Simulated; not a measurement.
# BO (GaSe-type monolayer): band gap by G0W0 on HSE06, part 2 of 2

How far does one-shot GW move the HSE06 gap of BO (GaSe-type monolayer)?

HSE06, then G0W0 on it, plane waves, PAW. Known limits of the many-body steps: finite bands, screening cutoff and k mesh; no spin-orbit coupling in G0W0.

So far. Step 2 (HSE06 levels on the mesh and at listed points): Over mesh and listed points the gap is 6.293 eV, from k = (0.111, 0.111, 0.000) to k = (0.500, 0.000, 0.000). The least direct gap found is 7.568 eV, at k = (0.350, 0.000, 0.000). On the 6×6×1 mesh alone the same run gives 6.318 eV, so that mesh misses an edge of HSE06: 6.318 − 6.293 = +0.025 eV. The program's warnings for this run: xc potential rough in thin density.

In doubt: masses and optical values from hybrid runs of this build are listed as unsure (step 3), which bears on the screening that GW takes from such a start.

## 3. G0W0 on the 9×9×1 mesh

G0W0 replaces the xc potential by a self-energy built once from the orbitals of the start. Levels are corrected in the window of bands that the input names, at points of the mesh.

This step: G0W0 on HSE06, plane waves, PAW; PAW set soft_1.

Contents of input.yaml:

```yaml
crystal:
  lattice:
    - [2.442226206, 0.0, 0.0]
    - [-1.221113103, 2.1150299362, 0.0]
    - [0.0, 0.0, 29.0]
  atoms:
    - { symbol: B, position: [0.3333333333, 0.6666666667, 0.5305535553] }
    - { symbol: B, position: [0.3333333333, 0.6666666667, 0.4694464447] }
    - { symbol: O, position: [0.6666666667, 0.3333333333, 0.5503965249] }
    - { symbol: O, position: [0.6666666667, 0.3333333333, 0.4496034751] }
  periodic: [true, true, false]
kpoints:
  mp_grid: { grid: [9, 9, 1] }
hamiltonian:
  xc: hse06
  pseudopotentials: { kind: paw, paw: { folder: soft_1 } }
scf:
  occupations: { method: fixed }
gw:
  n_empty_bands: 134
  ecut_chi: 54.0
  qp_bands: [v2, c2]
  qp_kpoints: band_edges
  screening: { model: contour_deformation }
```

The run is started by

```sh
$ dft run input.yaml --threads 4 --pin off --max-ram 17510MiB --backend cpu --events-out ev --progress --plain --runs-dir out
```

Numbers of over 12 decimals in the logs are rounded to 6 here.

The log of the run:

```text
[...]
Crystal: 4 atoms, lattice volume = 149.796 Å³
Basis set: ecut = 420 eV, 2839 PW (Γ)
Bands: 13, of which v1, the nominal top of the filled ones, is band 9 counted from 1 (8 counted from 0)
Symmetry: 12 space group operations
[...]
k-points: 12 of 81 (time reversal used)
[...]
SCF iter   5: F=-1448.706376 eV  HF=-1448.706220 eV  |F-HF|=1.56e-4  |Δ(HF+E_count)|=   7.08e-4  Δρ=8.62e-4  dr2=4.42e-4  ethr=6.30e-5  ⟨swp⟩=2.8  Hψ=373  notcnv=0  defer=6
SCF 1 stopped early in 5 iterations: F = -1448.706376 eV  dr2 = 4.42e-4
[...]
Frozen-core exchange: fock
SCF iter   1: F=—  HF=-1448.709365 eV  |F-HF|=—  |Δ(HF+E_count)|=         —  Δρ=4.73e-3  dr2=2.44e-2  ethr=2.46e-5  ⟨swp⟩=10.9  Hψ=915  notcnv=0
[...]
SCF iter   5: F=-1448.706811 eV  HF=-1448.706812 eV  |F-HF|=9.79e-7  |Δ(HF+E_count)|=   6.14e-5  Δρ=4.56e-5  dr2=1.93e-6  ethr=3.47e-9  ⟨swp⟩=6.9  Hψ=788  notcnv=0  defer=16
SCF 2 stopped early in 5 iterations: F = -1448.706811 eV  dr2 = 1.93e-6
[...]
hybrid outer 1: dexx = +6.449e-3 eV, tail = 1.45e-5 eV
[...]
Frozen-core exchange: fock
SCF iter   1: F=—  HF=-1448.706866 eV  |F-HF|=—  |Δ(HF+E_count)|=         —  Δρ=2.43e-5  dr2=2.54e-7  ethr=4.02e-7  ⟨swp⟩=3.8  Hψ=391  notcnv=0
[...]
SCF iter   3: F=-1448.706866 eV  HF=-1448.706866 eV  |F-HF|=8.80e-11  |Δ(HF+E_count)|=   1.86e-8  Δρ=1.59e-6  dr2=1.66e-8  ethr=8.79e-12  ⟨swp⟩=5.0  Hψ=965  notcnv=0  defer=3
eigensolver tolerance schedule: the retry pair's looser diagonalisation over-reported the residual by 0.24 of it (diagonalisation noise at 0.25 of the residual, at the tolerance the schedule requests for it); recorded, not acted on — ethr = c·dr2/N_el stays at c = 1.0e-1
SCF 3 converged in 3 iterations: F = -1448.706866 eV  dr2 = 1.66e-8
[...]
NSCF: frozen V_eff on 12 k-points
Exchange-term sweep: 0 of 12 (spin, k) points
Exchange-term sweep: 1 of 12 (spin, k) points
Exchange-term sweep: 2 of 12 (spin, k) points
Exchange-term sweep: 3 of 12 (spin, k) points
Exchange-term sweep: 4 of 12 (spin, k) points
Exchange-term sweep: 5 of 12 (spin, k) points
Exchange-term sweep: 6 of 12 (spin, k) points
Exchange-term sweep: 7 of 12 (spin, k) points
Exchange-term sweep: 8 of 12 (spin, k) points
Exchange-term sweep: 9 of 12 (spin, k) points
Exchange-term sweep: 10 of 12 (spin, k) points
Exchange-term sweep: 11 of 12 (spin, k) points
Exchange-term sweep: 12 of 12 (spin, k) points
G₀W₀ screening: q 1/12
[... further progress lines ...]
[...]
Free energy (F): -1448.706866 eV
Frozen-core exchange: fock
[...]
Internal energy: -1448.706866 eV  (E = F + TS)
E sigma→0 (E₀):  -1448.706866 eV
Fermi energy:    -7.694150 eV
[...]
--- Band table (eV; the first three rows and the last of 12) ---
  k-point 0: bands = [... 5 lower, -11.4051, -11.2117, -11.2117, -7.9761, -0.3359, -0.2164]
  k-point 1: bands = [... 5 lower, -12.2311, -11.7543, -11.5274, -7.8087, 0.0711, 0.1486]
  k-point 2: bands = [... 5 lower, -12.7618, -12.5429, -12.2494, -7.7130, 0.6227, 1.2504]
  k-point 11: bands = [... 5 lower, -17.0651, -12.6761, -11.3858, -9.2709, -1.2054, 3.8259]
  the weakly bound empty levels are not read free of the cell's end (exact_exchange)
  guard bands above this table: 2 of the run's 13 bands. The solve was not asked for them (output.publish_guard_bands: true or output.eigenvalues: true publishes all)
--- G₀W₀: contour deformation, 5 samples at zero and on the imaginary axis and 3 off it, 81 q-points, 134 empty bands' worth ---
  eigenvalues of the whole cell's RPA ε∞ on this k-mesh (on a slab, of 1 + 4πα/V) = 1.1184, 1.4627, 1.4627; static W/v taken at q = 0 is 0.787108
  bands read: the sum over 143 bands ends inside a degenerate multiplet in 1 slot, whose members it reads at an even weight; the widest, k=0: bands 143 to 144 (counted from 1) at 1/2 each
  gw.qp_kpoints: band_edges: 12 of 12 stored k-points solved, in 2 passes; an edge of the gap read off the rows below is read off those points alone
    ik  band        ε_KS         Σx   Σc(E_QP)       V_xc       Z   E_QP_lin       E_QP  E_QP is
     0     8    -11.2117   -26.9264     3.7025   -22.9079  0.8450   -11.5283   -11.5277  root
     0     9     -7.9761   -22.3883     2.9002   -18.8927  0.8487    -8.5737    -8.5715  root
     0    10     -0.3359    -0.9446    -0.9716    -2.2509  0.9568    -0.0009    -0.0012  root
     0    11     -0.2164    -0.8349    -0.7667    -1.8759  0.9623     0.0581     0.0579  root
     1     8    -11.5274   -26.7516     3.7264   -22.6848  0.8437   -11.8686   -11.8679  root
     1     9     -7.8087   -22.6475     2.9248   -19.1716  0.8490    -8.3616    -8.3598  root
     1    10      0.0711    -0.8861    -0.9782    -2.2048  0.9566     0.4118     0.4115  root
     1    11      0.1486    -0.9492    -0.8663    -2.1384  0.9589     0.4718     0.4715  root
     2     8    -12.2494   -26.4306     3.7978   -22.2429  0.8404   -12.6403   -12.6394  root
     2     9     -7.7130   -22.8060     2.9361   -19.3636  0.8485    -8.2208    -8.2193  root
     2    10      0.6227    -5.9889    -3.1282   -10.4336  0.8853     1.9483     1.9393  root
     2    11      1.2504    -1.0219    -1.1180    -2.5496  0.9517     1.6605     1.6601  root
     3     8    -12.1488   -26.6076     4.4836   -21.4772  0.8214   -12.7992   -12.7955  root
     3     9     -8.1743   -22.1012     2.8680   -18.7045  0.8465    -8.7047    -8.7030  root
     3    10     -0.5832    -8.4803    -3.5129   -13.5168  0.8674     0.9530     0.9405  root
     3    11      2.5353    -6.0255    -3.3956   -10.8374  0.8834     3.9622     3.9515  root
     4     8    -11.6876   -27.0337     4.4603   -21.9737  0.8243   -12.2902   -12.2873  root
     4     9     -9.1959   -20.1388     2.6509   -16.8637  0.8429    -9.8228    -9.8201  root
     4    10     -1.3148    -9.6980    -3.2267   -14.4657  0.8664     0.2380     0.2262  root
     4    11      2.2028    -7.2065    -3.9838   -12.8305  0.8692     3.8582     3.8429  root
     5     8    -12.1629   -26.4536     3.8230   -22.2251  0.8397   -12.5694   -12.5684  root
     5     9     -7.6942   -22.8205     2.9373   -19.3704  0.8488    -8.2085    -8.2070  root
     5    10      0.8080    -1.8127    -1.3638    -3.7349  0.9417     1.3673     1.3663  root
     5    11      0.8718    -0.8670    -1.0244    -2.2563  0.9549     1.2369     1.2365  root
     6     8    -12.3116   -26.5342     4.4720   -21.4130  0.8213   -12.9645   -12.9608  root
     6     9     -7.8757   -22.5704     2.9111   -19.1555  0.8476    -8.3811    -8.3796  root
     6    10      0.5834    -8.1277    -3.6078   -13.3096  0.8649     2.1728     2.1575  root
     6    11      2.4067    -1.2420    -1.2962    -3.0353  0.9452     2.9046     2.9038  root
     7     8    -11.7996   -26.9251     4.4630   -21.8500  0.8237   -12.4149   -12.4118  root
     7     9     -8.6582   -21.1692     2.7647   -17.8301  0.8449    -9.2346    -9.2325  root
     7    10     -0.5703    -9.4493    -3.3451   -14.3849  0.8636     1.0342     1.0203  root
     7    11      3.3066    -6.9533    -3.8621   -12.4449  0.8690     4.9525     4.9361  root
     8     8    -11.5690   -27.1451     4.4549   -22.1025  0.8250   -12.1595   -12.1567  root
     8     9     -9.3638   -19.5542     2.5730   -16.3343  0.8424   -10.0137   -10.0107  root
     8    10     -1.0148   -10.0432    -3.1605   -14.7975  0.8639     0.5923     0.5790  root
     8    11      3.0954    -7.2420    -4.0350   -12.9637  0.8651     4.7998     4.7821  root
     9     8    -11.8401   -26.8923     4.4650   -21.8100  0.8235   -12.4605   -12.4573  root
     9     9     -8.3709   -21.6617     2.8154   -18.3002  0.8459    -8.9189    -8.9171  root
     9    10      0.2472    -9.3702    -3.4709   -14.5064  0.8582     1.9300     1.9124  root
     9    11      2.9812    -5.8866    -3.5373   -10.8206  0.8723     4.3940     4.3779  root
    10     8    -11.5028   -27.1952     4.4490   -22.1640  0.8254   -12.0878   -12.0851  root
    10     9     -9.0935   -19.8926     2.6056   -16.6576  0.8436    -9.7255    -9.7229  root
    10    10     -0.7574    -9.2982    -3.2120   -14.1038  0.8635     0.8500     0.8362  root
    10    11      3.6702    -8.0858    -4.1753   -13.9102  0.8459     5.3622     5.3193  root
    11     8    -11.3858   -27.3033     4.4431   -22.2905  0.8261   -11.9581   -11.9555  root
    11     9     -9.2709   -19.0097     2.4831   -15.8644  0.8431    -9.9363    -9.9332  root
    11    10     -1.2054    -8.7136    -3.1774   -13.4309  0.8665     0.3467     0.3346  root
    11    11      3.8259    -9.1660    -4.2492   -15.1299  0.8378     5.5931     5.5406  root
```

Wall time 1.7 min (4 threads of Arm Neoverse V2, shared host); peak memory 3.1 GiB; 5.7 min of CPU time.

Numbers from this step:

```
bands summed                                    : 143
plane waves in the screening matrix             : 161
q-points in the mesh                            : 81
G0W0 gap over the corrected points              : 8.206 eV
k of the valence top                            : 0.1111, 0.1111, 0
k of the conduction bottom                      : 0, 0, 0
starting gap on the mesh                        : 6.379 eV
Z at the valence top                            : 0.8488
Z at the conduction bottom                      : 0.9568
least direct G0W0 gap over the corrected points : 8.570 eV
```

Over all 12 irreducible mesh points the G0W0 gap is 8.206 eV, from k = (0.111, 0.111, 0.000) to k = Γ. The HSE06 gap of this run on the mesh is 6.379 eV. Other states bound it: the two that bound the G0W0 gap lie 7.358 eV apart in HSE06, so state for state the correction is 8.206 − 7.358 = +0.848 eV, while gap against gap it is 8.206 − 6.379 = +1.827 eV. The start of this run differs from the step before in mesh (6×6×1 and 9×9×1).

Labels follow the order of the start: v1 is the top filled band, c1 the lowest empty one; levels that stay degenerate share a row, the window can cut a multiplet, doubted levels are not marked in this list, bands outside the window were not corrected, and the list may be a part of the corrected levels. Levels before and after the correction, in eV, zero at the valence-band top of each column:

```csv
,conduction bottom,valence top
HSE06,6.38,0.00
G0W0,8.21,0.00
```

```csv
,level,occupation,energy (eV)
HSE06,Γ v2,2,-3.518
HSE06,Γ v1,2,-0.282
HSE06,Γ c1,0,7.358
HSE06,Γ c2,0,7.478
HSE06,(0.111 0.111 0) v2,2,-4.469
HSE06,(0.111 0.111 0) v1,2,0.000
HSE06,(0.111 0.111 0) c1,0,8.502
HSE06,(0.111 0.111 0) c2,0,8.566
G0W0,Γ v2,2,-3.321
G0W0,Γ v1,2,-0.365
G0W0,Γ c1,0,8.206
G0W0,Γ c2,0,8.265
G0W0,(0.111 0.111 0) v2,2,-4.361
G0W0,(0.111 0.111 0) v1,2,0.000
G0W0,(0.111 0.111 0) c1,0,9.573
G0W0,(0.111 0.111 0) c2,0,9.444
```

The parts of the quasiparticle energy for the two states that bound the G0W0 gap, in eV on the run's own scale (QP = start + Σx + Σc − Vxc, with Σc at the quasiparticle energy):

```csv
edge,k,band,start,Σx,Σc,Vxc,Z,QP
valence top,"(0.111, 0.111, 0.000)",9,−7.694,−22.820,2.937,−19.370,0.849,−8.207
conduction bottom,Γ,10,−0.336,−0.945,−0.972,−2.251,0.957,−0.001
```

For a hybrid start, Vxc holds its share of exact exchange.

## 4. The runs together

Each gap is the least one over the points named; times are wall times on shared hosts, not benchmarks. A G0W0 time includes the run's own self-consistent start. Runs with listed points see these and the mesh alone, so an edge that moves elsewhere is missed.

```csv
level,mesh,"files, cutoff","bands summed, screening",points,gap (eV),valence top,conduction bottom,least direct gap (eV),time
HSE06,6×6×1,"soft_1 PAW, 420 eV",-,mesh and listed points,6.293,"(0.111, 0.111, 0.000)","(0.500, 0.000, 0.000)",7.568,18 s
G0W0@HSE06,9×9×1,"soft_1 PAW, 420 eV","143, 54 eV",all 12 irreducible mesh points,8.206,"(0.111, 0.111, 0.000)",Γ,8.570,1.7 min
```

## 5. Outcome

```json
{
 "HSE06 gap over mesh and listed points": "6.293 eV, from k = (0.111, 0.111, 0.000) to k = (0.500, 0.000, 0.000)",
 "G0W0@HSE06 gap over all 12 irreducible mesh points": "8.206 eV, from k = (0.111, 0.111, 0.000) to k = Γ",
 "GW settings": "9×9×1 mesh, 134 empty bands, screening to 54 eV, PAW set soft_1 files",
 "known limits": "finite bands, screening cutoff and k mesh; no spin-orbit coupling in G0W0"
}
```

**Reading.** Over all 12 irreducible mesh points the G0W0 gap is 8.206 eV, from k = (0.111, 0.111, 0.000) to k = Γ. The HSE06 gap of this run on the mesh is 6.379 eV. Other states bound it: the two that bound the G0W0 gap lie 7.358 eV apart in HSE06, so state for state the correction is 8.206 − 7.358 = +0.848 eV, while gap against gap it is 8.206 − 6.379 = +1.827 eV. The valence state moves by −8.207 − (−7.694) = −0.513 eV and the conduction state by −0.001 − (−0.336) = +0.335 eV, on the run's own scale; how far single levels stand from their limit in bands is not shown. Over mesh and listed points, HSE06 puts the conduction bottom at k = (0.500, 0.000, 0.000), where no G0W0 correction was computed. The G0W0 gap over the whole zone is therefore not known from this run; at its settings it can only be equal to or under the 8.206 eV found, and no correction is carried over from another point. For the start itself the gap is 6.293 eV over mesh and listed points and 6.379 eV on the mesh of the G0W0 run, in runs that differ in mesh (6×6×1 and 9×9×1). No second run with other bands and screening cutoff is shown, so the distance to the basis limit is not known. On another start, G0W0@PBE runs of this series (9×9×1 mesh, soft_1 PAW; not shown as steps) give 7.817 eV with 56 bands and 27 eV, 7.758 eV with 143 bands and 54 eV, 7.761 eV with 299 bands and 90 eV and 7.831 eV with 542 bands and 135 eV. G0W0 on other starts in this series, not shown as steps and not all at these settings: 7.758 eV on PBE (9×9×1, soft_1 PAW, 143 bands, 54 eV). The G0W0 runs are scalar-relativistic. No pair of G0W0 runs that differ in the mesh alone is shown (9×9×1 is a supercell whose nearest images lie 22 Å apart), so the error from the mesh is not known here. G0W0 is shown with one set of atomic data (soft_1 PAW), so the error from the files is not known here.

[Paths, hosts, dates, memory and timing lines, banners, echoed tables and standing remarks are left out of the program output.]

[Logs are printed without paths, hosts, clocks, repeated set-up lines and the standing remarks that a program may print on its own settings, such as how far it seeks lower states.]

[Runs of the session that timed out or met a known fault of the program may be left out.]

[Cells called generated may have been cut or substituted from an entry of the Crystallography Open Database or the Materials Project.]

[Hosts, paths, dates, database ids (printed as entryN), source tags and the programs' standing remarks are cut or masked in the printed files.]
